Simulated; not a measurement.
# Pulling apart: 1-atom Ag bridge, between Ag (111) faces with pyramids, part 4 of 7

When does the contact break, and what does it conduct before?

DFT PBE, plane waves, PAW; relaxation of a junction, electrodes held but for their tips (the session's first sound run).

So far, conductance of the junction (G₀): step 3 (the open system, displacement 0 Å) 0.915; step 5 (displacement 0.3 Å) 0.913; step 7 (displacement 0.6 Å) 0.911.

### Step 8. Relaxation of the scattering region, displacement 0.9 Å

This step: DFT PBE, plane waves, PAW; relaxation of a junction, electrodes held but for their tips.

The electrodes are moved to a displacement of 0.9 Å, starting from the last relaxed geometry, with the added length put in thirds behind each tip atom and into one gap between the tips; the free atoms then relax.

The cell differs from the one that the last finished run ended in (c 27.111 → 27.411 Å).

input.yaml reads:

```yaml
crystal:
  lattice:
    - [8.8034794258, 0.0, 0.0]
    - [4.4017397129, 7.6240368244, 0.0]
    - [0.0, 0.0, 27.4106797033]
  atoms:
    - { symbol: Ag, position: [0.722222222, 0.722222222, 0.0] }
    - { symbol: Ag, position: [0.722222222, 0.055555556, 0.0] }
    - { symbol: Ag, position: [0.722222222, 0.388888889, 0.0] }
    - { symbol: Ag, position: [0.055555556, 0.722222222, 0.0] }
    - { symbol: Ag, position: [0.055555556, 0.055555556, 0.0] }
    - { symbol: Ag, position: [0.055555556, 0.388888889, 0.0] }
    - { symbol: Ag, position: [0.388888889, 0.722222222, 0.0] }
    - { symbol: Ag, position: [0.388888889, 0.055555556, 0.0] }
    - { symbol: Ag, position: [0.388888889, 0.388888889, 0.0] }
    - { symbol: Ag, position: [0.833333334, 0.833333333, 0.087411317] }
    - { symbol: Ag, position: [0.833333333, 0.166666667, 0.087411317] }
    - { symbol: Ag, position: [0.833333333, 0.5, 0.087411317] }
    - { symbol: Ag, position: [0.166666667, 0.833333333, 0.087411317] }
    - { symbol: Ag, position: [0.166666667, 0.166666667, 0.087411317] }
    - { symbol: Ag, position: [0.166666667, 0.5, 0.087411317] }
    - { symbol: Ag, position: [0.5, 0.833333333, 0.087411317] }
    - { symbol: Ag, position: [0.5, 0.166666667, 0.087411317] }
    - { symbol: Ag, position: [0.5, 0.5, 0.087411317] }
    - { symbol: Ag, position: [0.944444444, 0.944444444, 0.174822634] }
    - { symbol: Ag, position: [0.944444444, 0.277777778, 0.174822634] }
    - { symbol: Ag, position: [0.944444444, 0.611111111, 0.174822634] }
    - { symbol: Ag, position: [0.277777778, 0.944444444, 0.174822634] }
    - { symbol: Ag, position: [0.277777778, 0.277777778, 0.174822634] }
    - { symbol: Ag, position: [0.277777778, 0.611111111, 0.174822634] }
    - { symbol: Ag, position: [0.611111112, 0.944444444, 0.174822634] }
    - { symbol: Ag, position: [0.611111111, 0.277777778, 0.174822634] }
    - { symbol: Ag, position: [0.611111111, 0.611111111, 0.174822634] }
    - { symbol: Ag, position: [0.392509561, 0.392490971, 0.25921753] }
    - { symbol: Ag, position: [0.715064575, 0.392476903, 0.259217666] }
    - { symbol: Ag, position: [0.392502474, 0.715031954, 0.259217642] }
    - { symbol: Ag, position: [0.500327258, 0.500000574, 0.350143676] }
    - { symbol: Ag, position: [0.502025002, 0.499999053, 0.45390129] }
    - { symbol: Ag, position: [0.500470368, 0.499998572, 0.562509765] }
    - { symbol: Ag, position: [0.607554798, 0.607508718, 0.653369685] }
    - { symbol: Ag, position: [0.285079153, 0.607483593, 0.653366855] }
    - { symbol: Ag, position: [0.607542321, 0.285007776, 0.653368189] }
    - { symbol: Ag, position: [0.388888889, 0.388888889, 0.737766048] }
    - { symbol: Ag, position: [0.388888889, 0.722222222, 0.737766048] }
    - { symbol: Ag, position: [0.388888889, 0.055555556, 0.737766048] }
    - { symbol: Ag, position: [0.722222222, 0.388888889, 0.737766048] }
    - { symbol: Ag, position: [0.722222222, 0.722222222, 0.737766048] }
    - { symbol: Ag, position: [0.722222222, 0.055555556, 0.737766048] }
    - { symbol: Ag, position: [0.055555556, 0.388888889, 0.737766048] }
    - { symbol: Ag, position: [0.055555556, 0.722222222, 0.737766048] }
    - { symbol: Ag, position: [0.055555556, 0.055555556, 0.737766048] }
    - { symbol: Ag, position: [0.5, 0.5, 0.825177366] }
    - { symbol: Ag, position: [0.5, 0.833333333, 0.825177366] }
    - { symbol: Ag, position: [0.5, 0.166666667, 0.825177366] }
    - { symbol: Ag, position: [0.833333333, 0.5, 0.825177366] }
    - { symbol: Ag, position: [0.833333334, 0.833333333, 0.825177366] }
    - { symbol: Ag, position: [0.833333333, 0.166666667, 0.825177366] }
    - { symbol: Ag, position: [0.166666667, 0.5, 0.825177366] }
    - { symbol: Ag, position: [0.166666667, 0.833333333, 0.825177366] }
    - { symbol: Ag, position: [0.166666667, 0.166666667, 0.825177366] }
    - { symbol: Ag, position: [0.611111111, 0.611111111, 0.912588683] }
    - { symbol: Ag, position: [0.611111112, 0.944444444, 0.912588683] }
    - { symbol: Ag, position: [0.611111111, 0.277777778, 0.912588683] }
    - { symbol: Ag, position: [0.944444444, 0.611111111, 0.912588683] }
    - { symbol: Ag, position: [0.944444444, 0.944444444, 0.912588683] }
    - { symbol: Ag, position: [0.944444444, 0.277777778, 0.912588683] }
    - { symbol: Ag, position: [0.277777778, 0.611111111, 0.912588683] }
    - { symbol: Ag, position: [0.277777778, 0.944444444, 0.912588683] }
    - { symbol: Ag, position: [0.277777778, 0.277777778, 0.912588683] }
kpoints:
  mp_grid: { grid: [2, 2, 1] }
scf:
  occupations: { method: fermi_dirac, width: 0.1 }
hamiltonian:
  xc: pbe
relax:
  constraints:
    - { sites: [0, 1, 2, 3, 4, 5, 6, 7, 8, 9, 10, 11, 12, 13, 14, 15, 16, 17, 18, 19, 20, 21, 22, 23, 24, 25, 26, 36, 37, 38, 39, 40, 41, 42, 43, 44, 45, 46, 47, 48, 49, 50, 51, 52, 53, 54, 55, 56, 57, 58, 59, 60, 61, 62] }
  f_tol: 0.05
  max_steps: 45
```

Launch:

```
> dft run input.yaml --threads 16 --pin off --max-ram 61440MiB --backend cuda --events-out ev --progress --plain --runs-dir out --max-vram 78GiB
```

Numbers of over 12 decimals in the logs are rounded to 6 here.

The program printed:

```text
[...]
Crystal: 63 atoms, lattice volume = 1839.751 Å³
Basis set: ecut = 420 eV, 36013 PW (Γ), exchange–correlation on 120×120×384 points (8 copies of the dense FFT grid, shifted against one another)
Bands: 719, of which v1, the nominal top of the filled ones, is band 599 counted from 1 (598 counted from 0)
Symmetry: 1 space group operations
[...]
k-points: 4
[...]
- { symbol: Ag, position: [0.722222222, 0.388888889, 0.0] }
    - { symbol: Ag, position: [0.055556, 0.722222, 0.0] }
    - { symbol: Ag, position: [0.055556, 0.055555556, 0.0] }
    - { symbol: Ag, position: [0.055556, 0.388888889, 0.0] }
    - { symbol: Ag, position: [0.388889, 0.722222, 0.0] }
    - { symbol: Ag, position: [0.388888889, 0.055555556, 0.0] }
[...]
- { symbol: Ag, position: [0.944444, 0.277777778, 0.912589] }
    - { symbol: Ag, position: [0.277778, 0.611111111, 0.912589] }
    - { symbol: Ag, position: [0.277778, 0.944444444, 0.912589] }
    - { symbol: Ag, position: [0.277778, 0.277777778, 0.912589] }
[key lines of the parts left out:]
SCF converged after 7 iterations
```

It took 5.6 s on 1 × NVIDIA GB200 with 16 threads of Arm Neoverse V2, shared host; peak memory 1.6 GiB.

The steps of the relaxation:

| step | energy less that of the first step (eV) | largest force component (eV/Å) |
| --- | --- | --- |
| 1 | 0.0000 | 0.2093 |
| 2 | -0.0088 | 0.1266 |
| 3 | -0.0127 | 0.0301 |

The atoms that moved most (Å):

| atom | dx | dy | dz | length |
| --- | --- | --- | --- | --- |
| Ag33 | -0.003 | 0.000 | 0.046 | 0.046 |
| Ag31 | -0.002 | 0.000 | -0.043 | 0.043 |
| Ag32 | -0.017 | 0.000 | 0.032 | 0.036 |
| Ag34 | -0.006 | -0.003 | -0.012 | 0.014 |
| Ag29 | -0.005 | 0.003 | 0.012 | 0.014 |
| Ag30 | 0.000 | -0.006 | 0.012 | 0.014 |
| Ag36 | 0.000 | 0.006 | -0.012 | 0.014 |
| Ag28 | 0.005 | 0.003 | 0.012 | 0.013 |

The largest force component on a free atom ends at 0.030 eV/Å, under the limit of 0.05. The apex atoms end 5.91 Å apart, and their nearest bridge atoms lie at 2.92 Å (Ag–Ag) and 2.99 Å (Ag–Ag).

### Step 9. Transmission between the leads, displacement 0.9 Å

This step: DFT PBE, plane waves, PAW; transmission of a junction between electrodes.

The transmission is computed for this geometry in the same way.

Changes to input.yaml since step 8:

```diff
@@ -33,11 +33,11 @@
     - { symbol: Ag, position: [0.611111111, 0.611111111, 0.174822634] }
-    - { symbol: Ag, position: [0.392509561, 0.392490971, 0.25921753] }
-    - { symbol: Ag, position: [0.715064575, 0.392476903, 0.259217666] }
-    - { symbol: Ag, position: [0.392502474, 0.715031954, 0.259217642] }
-    - { symbol: Ag, position: [0.500327258, 0.500000574, 0.350143676] }
-    - { symbol: Ag, position: [0.502025002, 0.499999053, 0.45390129] }
-    - { symbol: Ag, position: [0.500470368, 0.499998572, 0.562509765] }
-    - { symbol: Ag, position: [0.607554798, 0.607508718, 0.653369685] }
-    - { symbol: Ag, position: [0.285079153, 0.607483593, 0.653366855] }
-    - { symbol: Ag, position: [0.607542321, 0.285007776, 0.653368189] }
+    - { symbol: Ag, position: [0.3928907539, 0.3928797078, 0.2596595799] }
+    - { symbol: Ag, position: [0.7142528815, 0.3928789935, 0.2596605391] }
+    - { symbol: Ag, position: [0.3928903647, 0.7142411747, 0.2596600815] }
+    - { symbol: Ag, position: [0.5001127757, 0.4999999496, 0.3485805067] }
+    - { symbol: Ag, position: [0.5001333241, 0.4999996591, 0.4550643217] }
+    - { symbol: Ag, position: [0.5001528495, 0.4999995858, 0.5641794556] }
+    - { symbol: Ag, position: [0.607114912, 0.6071015866, 0.6529251043] }
+    - { symbol: Ag, position: [0.2858123725, 0.6071005472, 0.6529270259] }
+    - { symbol: Ag, position: [0.6071144283, 0.2857979545, 0.652926034] }
     - { symbol: Ag, position: [0.388888889, 0.388888889, 0.737766048] }
@@ -70,3 +70,3 @@
 kpoints:
-  mp_grid: { grid: [2, 2, 1] }
+  mp_grid: { grid: [4, 4, 1] }
 scf:
@@ -75,6 +75,10 @@
   xc: pbe
-relax:
-  constraints:
-    - { sites: [0, 1, 2, 3, 4, 5, 6, 7, 8, 9, 10, 11, 12, 13, 14, 15, 16, 17, 18, 19, 20, 21, 22, 23, 24, 25, 26, 36, 37, 38, 39, 40, 41, 42, 43, 44, 45, 46, 47, 48, 49, 50, 51, 52, 53, 54, 55, 56, 57, 58, 59, 60, 61, 62] }
-  f_tol: 0.05
-  max_steps: 45
+output:
+  transmission:
+    leads: [[54, 0]]
+    e_range: [-0.42, 0.42]
+    de: 0.035
+    kmesh: [4, 4]
+  write_potential: true
+  write_density: true
+  volumetric_format: npy
```

The program printed:

```text
[...]
Crystal: 63 atoms, lattice volume = 1839.751 Å³
Basis set: ecut = 420 eV, 36013 PW (Γ)
Bands: 719, of which v1, the nominal top of the filled ones, is band 599 counted from 1 (598 counted from 0)
Symmetry: 1 space group operations
[...]
k-points: 10 of 16 (time reversal used)
[...]
transmission: 340 of 340 steps passed
[...]
SCF converged after 9 iterations
[...]
--- Transmission ---
  basis      : 583 plane waves across, 34 finite elements along
  points     : 10, standing for a mesh of 4 x 4
  on the GPU : 10 of these points
[...]
filled         : 5.8 meV over the level at which it is neutral
    channels       : 7.687500e0 a spin
[...]
junction   : crystal 0 to crystal 0, -0.50 to 24.51 Å
    transmission   : 9.084360e-1 a spin
[...]
resistance     : 8.4172e-3 Ω µm² beyond half of each lead's own
```

The job ended after 2 min (1 × NVIDIA GB200 with 16 threads; peak memory 9.5 GiB; 14 min of CPU time).

The conductance is 0.907 G₀. The conductance is 1.00 times that of the last run that gave one. The lead's Hamiltonian steps by 29.6 meV, which the program calls too much for a lead. The largest term of the program's error estimate is 42 %, from the k-mesh.

### Step 10. Relaxation of the scattering region, displacement 1.2 Å

This step: DFT PBE, plane waves, PAW; relaxation of a junction, electrodes held but for their tips.

The electrodes are moved to a displacement of 1.2 Å, starting from the last relaxed geometry, with the added length put in thirds behind each tip atom and into one gap between the tips; the free atoms then relax.

The cell differs from the one that the last finished run ended in (c 27.411 → 27.711 Å).

input.yaml reads:

```yaml
crystal:
  lattice:
    - [8.8034794258, 0.0, 0.0]
    - [4.4017397129, 7.6240368244, 0.0]
    - [0.0, 0.0, 27.7106797033]
  atoms:
    - { symbol: Ag, position: [0.722222222, 0.722222222, 0.0] }
    - { symbol: Ag, position: [0.722222222, 0.055555556, 0.0] }
    - { symbol: Ag, position: [0.722222222, 0.388888889, 0.0] }
    - { symbol: Ag, position: [0.055555556, 0.722222222, 0.0] }
    - { symbol: Ag, position: [0.055555556, 0.055555556, 0.0] }
    - { symbol: Ag, position: [0.055555556, 0.388888889, 0.0] }
    - { symbol: Ag, position: [0.388888889, 0.722222222, 0.0] }
    - { symbol: Ag, position: [0.388888889, 0.055555556, 0.0] }
    - { symbol: Ag, position: [0.388888889, 0.388888889, 0.0] }
    - { symbol: Ag, position: [0.833333334, 0.833333333, 0.086464989] }
    - { symbol: Ag, position: [0.833333333, 0.166666667, 0.086464989] }
    - { symbol: Ag, position: [0.833333333, 0.5, 0.086464989] }
    - { symbol: Ag, position: [0.166666667, 0.833333333, 0.086464989] }
    - { symbol: Ag, position: [0.166666667, 0.166666667, 0.086464989] }
    - { symbol: Ag, position: [0.166666667, 0.5, 0.086464989] }
    - { symbol: Ag, position: [0.5, 0.833333333, 0.086464989] }
    - { symbol: Ag, position: [0.5, 0.166666667, 0.086464989] }
    - { symbol: Ag, position: [0.5, 0.5, 0.086464989] }
    - { symbol: Ag, position: [0.944444444, 0.944444444, 0.172929978] }
    - { symbol: Ag, position: [0.944444444, 0.277777778, 0.172929978] }
    - { symbol: Ag, position: [0.944444444, 0.611111111, 0.172929978] }
    - { symbol: Ag, position: [0.277777778, 0.944444444, 0.172929978] }
    - { symbol: Ag, position: [0.277777778, 0.277777778, 0.172929978] }
    - { symbol: Ag, position: [0.277777778, 0.611111111, 0.172929978] }
    - { symbol: Ag, position: [0.611111112, 0.944444444, 0.172929978] }
    - { symbol: Ag, position: [0.611111111, 0.277777778, 0.172929978] }
    - { symbol: Ag, position: [0.611111111, 0.611111111, 0.172929978] }
    - { symbol: Ag, position: [0.392890754, 0.392879708, 0.256848466] }
    - { symbol: Ag, position: [0.714252882, 0.392878993, 0.256849415] }
    - { symbol: Ag, position: [0.392890365, 0.714241175, 0.256848962] }
    - { symbol: Ag, position: [0.500112776, 0.49999995, 0.348415438] }
    - { symbol: Ag, position: [0.500133324, 0.499999659, 0.453746444] }
    - { symbol: Ag, position: [0.500152849, 0.499999586, 0.565288998] }
    - { symbol: Ag, position: [0.607114912, 0.607101587, 0.656682589] }
    - { symbol: Ag, position: [0.285812372, 0.607100547, 0.65668449] }
    - { symbol: Ag, position: [0.607114428, 0.285797954, 0.656683509] }
    - { symbol: Ag, position: [0.388888889, 0.388888889, 0.740605032] }
    - { symbol: Ag, position: [0.388888889, 0.722222222, 0.740605032] }
    - { symbol: Ag, position: [0.388888889, 0.055555556, 0.740605032] }
    - { symbol: Ag, position: [0.722222222, 0.388888889, 0.740605032] }
    - { symbol: Ag, position: [0.722222222, 0.722222222, 0.740605032] }
    - { symbol: Ag, position: [0.722222222, 0.055555556, 0.740605032] }
    - { symbol: Ag, position: [0.055555556, 0.388888889, 0.740605032] }
    - { symbol: Ag, position: [0.055555556, 0.722222222, 0.740605032] }
    - { symbol: Ag, position: [0.055555556, 0.055555556, 0.740605032] }
    - { symbol: Ag, position: [0.5, 0.5, 0.827070022] }
    - { symbol: Ag, position: [0.5, 0.833333333, 0.827070022] }
    - { symbol: Ag, position: [0.5, 0.166666667, 0.827070022] }
    - { symbol: Ag, position: [0.833333333, 0.5, 0.827070022] }
    - { symbol: Ag, position: [0.833333334, 0.833333333, 0.827070022] }
    - { symbol: Ag, position: [0.833333333, 0.166666667, 0.827070022] }
    - { symbol: Ag, position: [0.166666667, 0.5, 0.827070022] }
    - { symbol: Ag, position: [0.166666667, 0.833333333, 0.827070022] }
    - { symbol: Ag, position: [0.166666667, 0.166666667, 0.827070022] }
    - { symbol: Ag, position: [0.611111111, 0.611111111, 0.913535011] }
    - { symbol: Ag, position: [0.611111112, 0.944444444, 0.913535011] }
    - { symbol: Ag, position: [0.611111111, 0.277777778, 0.913535011] }
    - { symbol: Ag, position: [0.944444444, 0.611111111, 0.913535011] }
    - { symbol: Ag, position: [0.944444444, 0.944444444, 0.913535011] }
    - { symbol: Ag, position: [0.944444444, 0.277777778, 0.913535011] }
    - { symbol: Ag, position: [0.277777778, 0.611111111, 0.913535011] }
    - { symbol: Ag, position: [0.277777778, 0.944444444, 0.913535011] }
    - { symbol: Ag, position: [0.277777778, 0.277777778, 0.913535011] }
kpoints:
  mp_grid: { grid: [2, 2, 1] }
scf:
  occupations: { method: fermi_dirac, width: 0.1 }
hamiltonian:
  xc: pbe
relax:
  constraints:
    - { sites: [0, 1, 2, 3, 4, 5, 6, 7, 8, 9, 10, 11, 12, 13, 14, 15, 16, 17, 18, 19, 20, 21, 22, 23, 24, 25, 26, 36, 37, 38, 39, 40, 41, 42, 43, 44, 45, 46, 47, 48, 49, 50, 51, 52, 53, 54, 55, 56, 57, 58, 59, 60, 61, 62] }
  f_tol: 0.05
  max_steps: 45
```

The program printed:

```text
[...]
Crystal: 63 atoms, lattice volume = 1859.887 Å³
Basis set: ecut = 420 eV, 36375 PW (Γ), exchange–correlation on 120×120×384 points (8 copies of the dense FFT grid, shifted against one another)
Bands: 719, of which v1, the nominal top of the filled ones, is band 599 counted from 1 (598 counted from 0)
Symmetry: 1 space group operations
[...]
k-points: 4
[...]
- { symbol: Ag, position: [0.055556, 0.722222, 0.0] }
    - { symbol: Ag, position: [0.055555556, 0.055556, 0.0] }
    - { symbol: Ag, position: [0.055556, 0.388889, 0.0] }
    - { symbol: Ag, position: [0.388889, 0.722222, 0.0] }
    - { symbol: Ag, position: [0.388889, 0.055556, 0.0] }
    - { symbol: Ag, position: [0.388889, 0.388889, 0.0] }
[...]
- { symbol: Ag, position: [0.944444, 0.277778, 0.913535011] }
    - { symbol: Ag, position: [0.277778, 0.611111, 0.913535011] }
    - { symbol: Ag, position: [0.277778, 0.944444, 0.913535011] }
    - { symbol: Ag, position: [0.277777778, 0.277778, 0.913535011] }
[key lines of the parts left out:]
SCF converged after 8 iterations
```

The job ended after 8.9 s (1 × NVIDIA GB200 with 16 threads; peak memory 1.6 GiB; 25 s of CPU time).

The largest force component on a free atom ends at 0.013 eV/Å, under the limit of 0.05. The apex atoms end 6.50 Å apart, and their nearest bridge atoms lie at 2.71 Å (Ag–Ag) and 3.78 Å (Ag–Ag).

### Step 11. The open system, displacement 1.2 Å

This step: DFT PBE, plane waves, PAW; transmission of a junction between electrodes.

The transmission is computed for this geometry in the same way.

Changes to input.yaml since step 10:

```diff
@@ -33,11 +33,11 @@
     - { symbol: Ag, position: [0.611111111, 0.611111111, 0.172929978] }
-    - { symbol: Ag, position: [0.392890754, 0.392879708, 0.256848466] }
-    - { symbol: Ag, position: [0.714252882, 0.392878993, 0.256849415] }
-    - { symbol: Ag, position: [0.392890365, 0.714241175, 0.256848962] }
-    - { symbol: Ag, position: [0.500112776, 0.49999995, 0.348415438] }
-    - { symbol: Ag, position: [0.500133324, 0.499999659, 0.453746444] }
-    - { symbol: Ag, position: [0.500152849, 0.499999586, 0.565288998] }
-    - { symbol: Ag, position: [0.607114912, 0.607101587, 0.656682589] }
-    - { symbol: Ag, position: [0.285812372, 0.607100547, 0.65668449] }
-    - { symbol: Ag, position: [0.607114428, 0.285797954, 0.656683509] }
+    - { symbol: Ag, position: [0.3917419917, 0.3917378839, 0.2556659561] }
+    - { symbol: Ag, position: [0.7165317773, 0.391736111, 0.2556652844] }
+    - { symbol: Ag, position: [0.3917410974, 0.7165258865, 0.2556656185] }
+    - { symbol: Ag, position: [0.500021779, 0.4999999264, 0.3400234689] }
+    - { symbol: Ag, position: [0.5000212696, 0.5000000239, 0.4379459899] }
+    - { symbol: Ag, position: [0.5000159798, 0.5000000027, 0.5744992998] }
+    - { symbol: Ag, position: [0.6083521678, 0.6083491419, 0.6577782607] }
+    - { symbol: Ag, position: [0.2833095559, 0.6083467394, 0.6577777525] }
+    - { symbol: Ag, position: [0.6083509669, 0.283304121, 0.6577780051] }
     - { symbol: Ag, position: [0.388888889, 0.388888889, 0.740605032] }
@@ -70,3 +70,3 @@
 kpoints:
-  mp_grid: { grid: [2, 2, 1] }
+  mp_grid: { grid: [4, 4, 1] }
 scf:
@@ -75,6 +75,10 @@
   xc: pbe
-relax:
-  constraints:
-    - { sites: [0, 1, 2, 3, 4, 5, 6, 7, 8, 9, 10, 11, 12, 13, 14, 15, 16, 17, 18, 19, 20, 21, 22, 23, 24, 25, 26, 36, 37, 38, 39, 40, 41, 42, 43, 44, 45, 46, 47, 48, 49, 50, 51, 52, 53, 54, 55, 56, 57, 58, 59, 60, 61, 62] }
-  f_tol: 0.05
-  max_steps: 45
+output:
+  transmission:
+    leads: [[54, 0]]
+    e_range: [-0.42, 0.42]
+    de: 0.035
+    kmesh: [4, 4]
+  write_potential: true
+  write_density: true
+  volumetric_format: npy
```

The program printed:

```text
Warning: at least one further symmetry operation maps every atom of the structure, as the run holds it, onto an atom to within 2.03e-5 (fractional), and is not used: no operation is sought that the atoms, as the run holds them, miss by more than 2.00e-5, twice crystal.symmetry.tolerance (1.0e-5). The run uses 1 unitary operations. The run imposes no operation that its atoms and lattice do not hold. Figures that only  [...]
[...]
Crystal: 63 atoms, lattice volume = 1859.887 Å³
[...]
transmission: 143 of 350 steps passed
[...]
SCF converged after 9 iterations
[...]
--- Transmission ---
  basis      : 583 plane waves across, 35 finite elements along
  points     : 10, standing for a mesh of 4 x 4
  on the GPU : 10 of these points
[...]
filled         : 8.3 meV over the level at which it is neutral
    channels       : 7.687500e0 a spin
[...]
junction   : crystal 0 to crystal 0, -0.50 to 24.81 Å
    transmission   : 5.908043e-1 a spin
[...]
resistance     : 1.3551e-2 Ω µm² beyond half of each lead's own
```

Run time: 2 min. Hardware: 1 × NVIDIA GB200 with 16 threads; peak memory 9.2 GiB; 13 min of CPU time.

The conductance is 0.590 G₀. The conductance is 0.65 times that of the last run that gave one. The lead's Hamiltonian steps by 27.9 meV, which the program calls too much for a lead. The largest term of the program's error estimate is 43 %, from the k-mesh.

(Continued in part 5 of 7.)

[Logs are printed without paths, hosts, clocks, repeated set-up lines and the standing remarks that a program may print on its own settings, such as how far it seeks lower states.]

[Hosts, paths, dates, database ids (printed as entryN), source tags and the programs' standing remarks are cut or masked in the printed files.]
